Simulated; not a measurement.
# Be2Si (model cell, started as cuprite), mode at Γ of 91.5i cm⁻¹, pattern of space group no. 39: energy from the parent against largest atomic shift, fitted and tested on a withheld row

System: Be2Si (model cell, started as cuprite), mode at Γ of 91.5i cm⁻¹, pattern of space group no. 39, 2 Si and 4 Be in the cell. Cell as run: a = 4.925, b = 4.925, c = 4.925 Å, angles 90.0, 90.0, 90.0°, 6 atoms. From the study “What Be2Si (model cell, started as cuprite) distorts into”.

Method: DFT PBEsol, scalar-relativistic, plane waves, PAW. Settings shared by all rows: cutoff 420 eV. Each path keeps the symmetry of its pattern, so a lower phase may lie along a pattern not tried. The volume moved by more than a tenth on the k mesh of the start, so the energy gain is rough. The starting cell was built on a prototype and not taken from a measurement, so the phase need not exist.

Results; the value marked ? is withheld:

```
largest atomic shift (Å)  energy from the parent (meV/atom)
                       0                              0.000
                    0.04                             -0.132
                    0.08                             -0.513
                    0.14                             -1.447
                    0.22                             -2.946
                    0.32                                  ?
                    0.45                             -2.395
                     0.6                              4.769
```

Fit the rows given and predict the energy from the parent at largest atomic shift = 0.32 Å.

**Law.** Measured from the parent, where it is zero, the energy is expanded in even powers of the amplitude, as for a mode whose two signs are alike. In symbols, E = c2 u² + c4 u⁴ + c6 u⁶, with energy from the parent in meV/atom.

**Fit.** Least squares on 6 rows gives c2 = -81.6005, c4 = 448.87 and c6 = -515.014.

```
largest atomic shift (Å)  computed      fit  computed − fit
                    0.04    -0.132  -0.1294         -0.0026
                    0.08    -0.513  -0.5040         -0.0090
                    0.14    -1.447  -1.4308         -0.0162
                    0.22    -2.946  -2.9564          0.0104
                    0.45    -2.395  -2.3942         -0.0008
                     0.6     4.769   4.7689          0.0001
```

The quadratic term is negative, so the parent is unstable along this mode; the fit's minimum lies at u = 0.336 Å, 4.23 meV/atom down.

**Prediction.** At largest atomic shift = 0.32 Å the law predicts -4.2021 meV/atom. The computed value is -4.097 meV/atom, 0.1051 above the prediction (2.5 % of it). The row lies between fitted rows, so this is an interpolation. The miss is 12 times the rms residual of the fit, 0.0087.

Wall times in the study that this comes from, which may hold more runs than are used here (PBEsol, Be2Si, cutoff 420 eV), all on 8 threads of Arm Neoverse V2, shared host:

| run | atoms | k-mesh | q-mesh | runs | wall time |
| --- | --- | --- | --- | --- | --- |
| SCF | 6 | 4×4×4 | – | 1 | 0.81 s |
| cell relaxation | 6 | 6×6×6 | – | 4 | 1.2 to 12 s each |
| DFPT phonons | 6 | 6×6×6 | – | 1 | 8.6 s |
| DFPT phonons | 6 | 6×6×6 | 2×2×2 | 1 | 14 s |
| SCF | 12 | 6×6×6 | – | 25 | 0.93 to 4.5 s each |
| cell relaxation | 12 | 6×6×6 | – | 2 | 20 to 28 s each |
| SCF | 6 | 6×6×6 | – | 25 | 0.45 to 1.4 s each |
| cell relaxation | 6 | 8×8×10 | – | 1 | 5.2 s |
| cell relaxation | 6 | 9×9×9 | – | 1 | 6.9 s |
| DFPT phonons | 6 | 9×9×9 | – | 1 | 28 s |

[Logs are printed without paths, hosts, clocks, repeated set-up lines and the standing remarks that a program may print on its own settings, such as how far it seeks lower states.]

[Hosts, paths, dates, database ids (printed as entryN), source tags and the programs' standing remarks are cut or masked in the printed files.]
